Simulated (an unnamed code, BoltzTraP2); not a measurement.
# Strain and the band edges of Ba2SO (invented, CuAu-ordered zincblende type)

Wanted: volume and shear deformation potentials of Ba2SO (invented, CuAu-ordered zincblende type), with elastic constants from the same runs. The cell was relaxed beforehand at this level; its volume lies 15.3 % under that of the starting entry.

Method: DFT PBE, scalar-relativistic, plane waves, PAW, in the unnamed code.

**1. The structure**

The structure is tetragonal, space group P-4m2 (No. 115). Conventional cell: a = 4.560 Å, b = 4.560 Å, c = 6.472 Å, α = 90.00°, β = 90.00°, γ = 90.00°. Nearest to O lie 4 Ba at 2.63 Å. Nearest to S lie 4 Ba at 2.99 Å. Ba has 2 O at 2.63 Å and 2 S at 2.99 Å nearest. Farther neighbours and most contacts between anions are not listed.

**2. Tight relaxation**

The runs that follow take small differences, which need a base closer to rest than an ordinary relaxation gives.

Contents of input.yaml:

```yaml
crystal:
  lattice:
    - [4.5599084232, 0.0, 0.0]
    - [0.0, 4.5599084232, 0.0]
    - [0.0, 0.0, 6.4720127797]
  atoms:
    - { symbol: O, position: [0.0, 0.0, 0.0] }
    - { symbol: S, position: [0.5, 0.5, 0.5] }
    - { symbol: Ba, position: [0.0, 0.5, 0.2012506681] }
    - { symbol: Ba, position: [0.5, 0.0, 0.7987493319] }
kpoints:
  mp_grid: { grid: [6, 6, 4] }
hamiltonian:
  xc: pbe
scf:
  occupations: { method: fixed }
output:
  forces: true
  stress: true
  eigenvalues: true
relax:
  adjacent_minimum: "off"
  f_tol: 0.001
  max_steps: 60
  cell: { stress_tol: 0.01 }
```

Command:

```console
$ dft run input.yaml --threads 2 --pin off --max-ram 5120MiB --backend cpu --events-out ev --progress --plain --runs-dir out
```

Numbers of over 12 decimals in the logs are rounded to 6 here.

Log:

```text
Engine: dft, aarch64-unknown-linux-gnu
Pseudopotentials: kind: paw
Pseudopotential: O, paw, valence charge 6, recommended cutoff 420 eV (normal), O.paw
Pseudopotential: S, paw, valence charge 6, recommended cutoff 420 eV (normal), S.paw
Pseudopotential: Ba, paw, valence charge 10, recommended cutoff 420 eV (normal), Ba.paw
Functional definition: PBE
  parameter kappa = 0.804
[...]
F+E_penalty+E_count = -13374.68012510 eV   max|allowed force component| = 3.385e-4 eV/Å   (the final SCF, on the basis selected at the relaxed cell)
  cell:  # Å, volume = 134.5594 Å³
    - [4.570544, 0, 0]
    - [0, 4.570544, 0.0]
    - [0, 0.0, 6.441371]
  atoms:
    - { symbol: O, position: [0, 0, 0.0] }
    - { symbol: S, position: [0.5, 0.5, 0.500000] }
    - { symbol: Ba, position: [0, 0.5, 0.200867] }
    - { symbol: Ba, position: [0.5, 0, 0.799133] }
[key lines of the parts left out:]
SCF converged after 6 iterations
Free energy (F): -13374.680125 eV
Fermi energy:    4.659842 eV
P = ⅓ Tr σ = 0.0004 GPa (0.004 kbar)
```

Run time: 32 s. Hardware: 2 threads of Arm Neoverse V2, shared host; peak memory 0.39 GiB; 64 s of CPU time.

Relaxation path:

```
step  energy less that of the first step (eV)  largest force component (eV/Å)  pressure (GPa)  volume (Å³)
   1                                   0.0000                          0.0050            0.00       134.57
   2                                   0.0000                          0.0117           -0.01       134.62
   3                                   0.0000                          0.0045            0.00       134.59
   4                                  -0.0001                          0.0023            0.00       134.56
   5                                  -0.0001                          0.0017            0.00       134.55
   6                                  -0.0001                          0.0003            0.00       134.56
  7*                                  -0.0001                          0.0003            0.00       134.56
```

Relaxation steps marked * repeat the geometry before them on a plane-wave basis chosen anew for their cell, so energy and pressure can jump there.

Forces are held to the 8 operations that the run works with; a distortion that breaks them can't arise in this run.

```csv
"conventional cell, symmetrised",before,after,change
a (Å),4.560,4.571,+0.2 %
b (Å),4.560,4.571,+0.2 %
c (Å),6.472,6.441,-0.5 %
volume (Å³/atom),33.64,33.64,-0.0 %
```

Numbers from this step:

```
free energy                         : -13374.6801 eV
pressure                            : 4.38e-4 GPa
energy per atom                     : -3343.6700 eV
volume per atom                     : 33.64 Å³
VBM k                               : -0.5, -0.5, -0.5
CBM k                               : 0, 0, 0
gap on the ground-state mesh        : 2.175 eV
direct gap on the ground-state mesh : 2.212 eV
```

**3. Curvature at the band edges**

The curvature is taken from levels at small steps around each extremum, in 13 directions and at two step lengths.

Contents of input.yaml:

```yaml
crystal:
  lattice:
    - [4.5705443287, 0.0, 0.0]
    - [0.0, 4.5705443287, 0.0]
    - [0.0, 0.0, 6.4413707008]
  atoms:
    - { symbol: O, position: [0.0, 0.0, 0.0] }
    - { symbol: S, position: [0.5, 0.5, 0.5] }
    - { symbol: Ba, position: [0.0, 0.5, 0.2008673008] }
    - { symbol: Ba, position: [0.5, 0.0, 0.7991326992] }
kpoints:
  mp_grid: { grid: [6, 6, 4] }
hamiltonian:
  xc: pbe
scf:
  occupations: { method: gaussian, width: 0.01 }
  n_extra_bands: 10
output:
  eigenvalues: true
  eigenstates:
    kpoints:
      - [0.0, 0.0, 0.0]
      - [0.005819398, 0.0, 0.0]
      - [0.0, 0.005819398, 0.0]
      - [0.0, 0.0, 0.008201408]
      - [0.004114936, 0.004114936, 0.0]
      - [0.004114936, -0.004114936, 0.0]
      - [0.004114936, 0.0, 0.005799271]
      - [0.004114936, 0.0, -0.005799271]
      [... 151 more points cut here ...]
checkpoint:
  read: start.run
  write: ck
  compress: false
  write_wavefunctions: false
  write_every: 100000
```

Log:

```text
Warning: checkpoint.read: basis.xc_grid differs: saved 2, current 1 (points along each axis for each point of the dense box; where the key is left out runs that use forces, runs that use the stress, dielectric runs by a finite field, finite-displacement phonons, runs of phonons.displacement_patterns under a GGA or a meta-GGA, phonons by method: dfpt, dielectric runs by the response, runs on support functions, runs on [...]
[...]
--- Band table (eV; the first three rows and the last of 30) ---
  k-point 0: bands = [... 12 lower, 3.7323, 3.7323, 4.6233, 4.6233, 6.8353, 8.0653, 8.9522, 10.1849, ... 6 higher]
  k-point 1: bands = [... 12 lower, 3.8373, 3.8373, 4.4822, 4.4822, 7.3496, 8.1369, 9.2316, 10.0838, ... 6 higher]
  k-point 2: bands = [... 12 lower, 4.0325, 4.0325, 4.2521, 4.2521, 8.0030, 8.4907, 9.0739, 9.5138, ... 6 higher]
  k-point 29: bands = [... 12 lower, 4.0158, 4.0158, 4.2676, 4.6598, 8.0415, 8.4877, 8.5659, 8.5659, ... 6 higher]
[key lines of the parts left out:]
SCF converged after 2 iterations
Free energy (F): -13374.680251 eV
Fermi energy:    5.747543 eV
```

It took 29 s on 2 threads; peak memory 0.51 GiB; 58 s of CPU time.

This step gave:

```yaml
free_energy: -13374.6803 eV
energy_per_atom: -3343.6701 eV
gap: 2.175 eV
least_direct_gap_at_the_extrema: 2.212 eV
```

Principal masses from central differences at 0.008 and 0.03 1/Å; none where several bands meet, where no mass tensor could be fitted or where the gap at the point is too small for a parabola. Band extrema:

```csv
band,point,k1,k2,k3,valleys in the zone,degeneracy,E - E_VBM (eV),direct gap there (eV),m1 (m_e),m2 (m_e),m3 (m_e),DOS mass of one valley (m_e),conductivity mass (m_e),non-parabolicity (1/eV)
conduction,Γ,0,0,0,1,1,2.175,2.212,0.38,0.486,0.486,0.448,0.445,-
valence,"(-0.5,-0.5,0.4)",-0.5,-0.5,0.4021,2,1,0,3.384,-,-,-,-,-,-
valence,M,-0.5,-0.5,0,1,1,-9.00e-4,3.411,-,-,-,-,-,-
```

The refined gap is 2.175 eV, within a few meV of the value on the ground-state mesh. Spin–orbit coupling is left out, and with these heavy atoms it can move the edges and change the masses.

**4. Strained cell: uniform, +0.5 %**

Uniform scaling of the cell gives the volume potentials and the stiffness against it.

The cell differs from the one that the last finished run ended in (a 4.571 → 4.593 Å, b 4.571 → 4.593 Å, c 6.441 → 6.474 Å).

Contents of input.yaml:

```yaml
crystal:
  lattice:
    - [4.5933970503, 0.0, 0.0]
    - [0.0, 4.5933970503, 0.0]
    - [0.0, 0.0, 6.4735775543]
  atoms:
    - { symbol: O, position: [0.0, 0.0, 0.0] }
    - { symbol: S, position: [0.5, 0.5, 0.5] }
    - { symbol: Ba, position: [0.0, 0.5, 0.2008673008] }
    - { symbol: Ba, position: [0.5, 0.0, 0.7991326992] }
kpoints:
  mp_grid: { grid: [6, 6, 4] }
hamiltonian:
  xc: pbe
scf:
  occupations: { method: gaussian, width: 0.01 }
  n_extra_bands: 7
output:
  forces: true
  stress: true
  eigenvalues: true
  eigenstates: { kpoints: [[0.0, 0.0, 0.0], [0.5, 0.5, -0.402104387]] }
  write_potential: true
  volumetric_format: npy
relax:
  adjacent_minimum: "off"
  f_tol: 0.002
  max_steps: 30
```

Log:

```text
[...]
k-point 29: bands = [... 12 lower, 3.9003, 3.9003, 4.1457, 4.5444, 7.8845, 8.3543, 8.4336, 8.4336, ... 3 higher]
--- Relaxed structure (4 steps of the walk, 3 accepted, 0 SCFs on fresh bases) ---
  F+E_penalty+E_count = -13374.67671573 eV   max|allowed force component| = 3.075e-5 eV/Å
  atoms:
    - { symbol: O, position: [0, 0.0, 0] }
    - { symbol: S, position: [0.5, 0.5, 0.500000] }
    - { symbol: Ba, position: [0, 0.5, 0.201255] }
    - { symbol: Ba, position: [0.5, 0.0, 0.798745] }
[key lines of the parts left out:]
SCF converged after 2 iterations
Free energy (F): -13374.676716 eV
Fermi energy:    5.614979 eV
P = ⅓ Tr σ = -0.5280 GPa (-5.280 kbar)
```

Elapsed: 20 s, on 2 threads; peak memory 0.4 GiB.

No atom moved by 0.005 Å in the relaxation.

From the run's Fermi level; bands 1 to 16 are filled. Levels at the listed points:

```csv
k1,k2,k3,band 14 (eV),band 15 (eV),band 16 (eV),band 17 (eV),band 18 (eV),band 19 (eV)
0,0,0,-1.978,-1.119,-1.119,1.071,2.317,3.194
0.5,0.5,-0.4021,-1.617,-1.467,-1.07,2.272,2.73,2.862
```

The pressure is -0.53 GPa.

**5. Strained cell: uniform, -0.5 %**

The opposite sign, so that central differences cancel the even orders.

The cell differs from the one that the last finished run ended in (a 4.593 → 4.548 Å, b 4.593 → 4.548 Å, c 6.474 → 6.409 Å).

Edit input.yaml of step 4 so:

```diff
@@ -2,5 +2,5 @@
   lattice:
-    - [4.5933970503, 0.0, 0.0]
-    - [0.0, 4.5933970503, 0.0]
-    - [0.0, 0.0, 6.4735775543]
+    - [4.547691607, 0.0, 0.0]
+    - [0.0, 4.547691607, 0.0]
+    - [0.0, 0.0, 6.4091638473]
   atoms:
```

Log:

```text
[...]
Crystal: 4 atoms, lattice volume = 132.551 Å³
Basis set: ecut = 420 eV, 2573 PW (Γ), exchange–correlation on 64×64×90 points (8 copies of the dense FFT grid, shifted against one another)
Bands: 23, of which v1, the nominal top of the filled ones, is band 16 counted from 1 (15 counted from 0)
Symmetry: 8 space group operations
[...]
k-point 29: bands = [... 12 lower, 4.1338, 4.1338, 4.3921, 4.7786, 8.2022, 8.6219, 8.7006, 8.7006, ... 3 higher]
--- Relaxed structure (4 steps of the walk, 3 accepted, 0 SCFs on fresh bases) ---
  F+E_penalty+E_count = -13374.67665631 eV   max|allowed force component| = 1.300e-4 eV/Å
  atoms:
    - { symbol: O, position: [0, 0.0, 0] }
    - { symbol: S, position: [0.500000, 0.500000, 0.500000] }
    - { symbol: Ba, position: [0, 0.500000, 0.200502] }
    - { symbol: Ba, position: [0.500000, 0.0, 0.799498] }
[key lines of the parts left out:]
SCF converged after 2 iterations
Free energy (F): -13374.676656 eV
Fermi energy:    5.883369 eV
P = ⅓ Tr σ = 0.5656 GPa (5.656 kbar)
```

It took 20 s on 2 threads; peak memory 0.39 GiB; 39 s of CPU time.

Hardly anything moved in the relaxation; the energy changed by under 0.2 meV an atom.

From the run's Fermi level; bands 1 to 16 are filled. Levels at the listed points:

```csv
k1,k2,k3,band 14 (eV),band 15 (eV),band 16 (eV),band 17 (eV),band 18 (eV),band 19 (eV)
0,0,0,-2.054,-1.13,-1.13,1.105,2.317,3.214
0.5,0.5,-0.4021,-1.654,-1.488,-1.105,2.321,2.729,2.863
```

The pressure is 0.57 GPa.

**6. Strained cell: along x, +0.5 %**

A stretch along x gives the potentials and stresses for that axis.

The cell differs from the one that the last finished run ended in (a 4.548 → 4.593 Å, b 4.548 → 4.571 Å, c 6.409 → 6.441 Å).

Edit input.yaml of step 5 so:

```diff
@@ -2,5 +2,5 @@
   lattice:
-    - [4.547691607, 0.0, 0.0]
-    - [0.0, 4.547691607, 0.0]
-    - [0.0, 0.0, 6.4091638473]
+    - [4.5933970503, 0.0, 0.0]
+    - [0.0, 4.5705443287, 0.0]
+    - [0.0, 0.0, 6.4413707008]
   atoms:
```

Log:

```text
[...]
Crystal: 4 atoms, lattice volume = 135.232 Å³
Basis set: ecut = 420 eV, 2669 PW (Γ), exchange–correlation on 64×64×90 points (8 copies of the dense FFT grid, shifted against one another)
Bands: 23, of which v1, the nominal top of the filled ones, is band 16 counted from 1 (15 counted from 0)
Symmetry: 4 space group operations
[...]
k-point 47: bands = [... 12 lower, 3.9713, 3.9802, 4.2281, 4.6234, 7.9862, 8.4412, 8.5202, 8.5236, ... 3 higher]
--- Relaxed structure (4 steps of the walk, 4 accepted, 0 SCFs on fresh bases) ---
  F+E_penalty+E_count = -13374.67956818 eV   max|allowed force component| = 5.646e-4 eV/Å
  atoms:
    - { symbol: O, position: [0, 0, -0.000302438] }
    - { symbol: S, position: [0.5, 0.500000, 0.499528] }
    - { symbol: Ba, position: [0, 0.500000, 0.201213] }
    - { symbol: Ba, position: [0.5, 0, 0.799561] }
[key lines of the parts left out:]
SCF converged after 5 iterations
Free energy (F): -13374.679568 eV
Fermi energy:    5.705114 eV
P = ⅓ Tr σ = -0.1825 GPa (-1.825 kbar)
```

It took 32 s on 2 threads; peak memory 0.43 GiB.

Hardly anything moved in the relaxation; the energy changed by under 0.2 meV an atom.

From the run's Fermi level; bands 1 to 16 are filled. Levels at the listed points:

| k1 | k2 | k3 | band 14 (eV) | band 15 (eV) | band 16 (eV) | band 17 (eV) | band 18 (eV) | band 19 (eV) |
| --- | --- | --- | --- | --- | --- | --- | --- | --- |
| 0 | 0 | 0 | -1.998 | -1.127 | -1.124 | 1.082 | 2.315 | 3.203 |
| 0.5 | 0.5 | -0.4021 | -1.626 | -1.475 | -1.082 | 2.284 | 2.727 | 2.86 |

**7. Strained cell: along x, -0.5 %**

The same strain reversed: the difference of the two runs gives the linear term.

The cell differs from the one that the last finished run ended in (a 4.593 → 4.548 Å).

Edit input.yaml of step 6 so:

```diff
@@ -2,3 +2,3 @@
   lattice:
-    - [4.5933970503, 0.0, 0.0]
+    - [4.547691607, 0.0, 0.0]
     - [0.0, 4.5705443287, 0.0]
```

Log:

```text
[...]
Crystal: 4 atoms, lattice volume = 133.887 Å³
Basis set: ecut = 420 eV, 2625 PW (Γ), exchange–correlation on 64×64×90 points (8 copies of the dense FFT grid, shifted against one another)
Bands: 23, of which v1, the nominal top of the filled ones, is band 16 counted from 1 (15 counted from 0)
Symmetry: 4 space group operations
[...]
k-point 47: bands = [... 12 lower, 4.0515, 4.0605, 4.3073, 4.6968, 8.0972, 8.5333, 8.6080, 8.6126, ... 3 higher]
--- Relaxed structure (4 steps of the walk, 4 accepted, 0 SCFs on fresh bases) ---
  F+E_penalty+E_count = -13374.67958587 eV   max|allowed force component| = 1.314e-3 eV/Å
  atoms:
    - { symbol: O, position: [0, 0, 0.000320655] }
    - { symbol: S, position: [0.5, 0.500000, 0.500444] }
    - { symbol: Ba, position: [0, 0.500000, 0.200545] }
    - { symbol: Ba, position: [0.5, 0, 0.798690] }
[key lines of the parts left out:]
SCF converged after 5 iterations
Free energy (F): -13374.679586 eV
Fermi energy:    5.790445 eV
P = ⅓ Tr σ = 0.1874 GPa (1.874 kbar)
```

Run time: 32 s. Hardware: 2 threads; peak memory 0.43 GiB.

Hardly anything moved in the relaxation; the energy changed by under 0.2 meV an atom.

From the run's Fermi level; bands 1 to 16 are filled. Levels at the listed points:

```csv
k1,k2,k3,band 14 (eV),band 15 (eV),band 16 (eV),band 17 (eV),band 18 (eV),band 19 (eV)
0,0,0,-2.022,-1.124,-1.121,1.094,2.32,3.206
0.5,0.5,-0.4021,-1.633,-1.48,-1.093,2.309,2.734,2.863
```

(Continued in part 2 of 2.)

[Launcher and loader lines and one remark on files are left out of these logs.]

[Logs are printed without paths, hosts, clocks, repeated set-up lines and the standing remarks that a program may print on its own settings, such as how far it seeks lower states.]

[Hosts, paths, dates, database ids (printed as entryN), source tags and the programs' standing remarks are cut or masked in the printed files.]
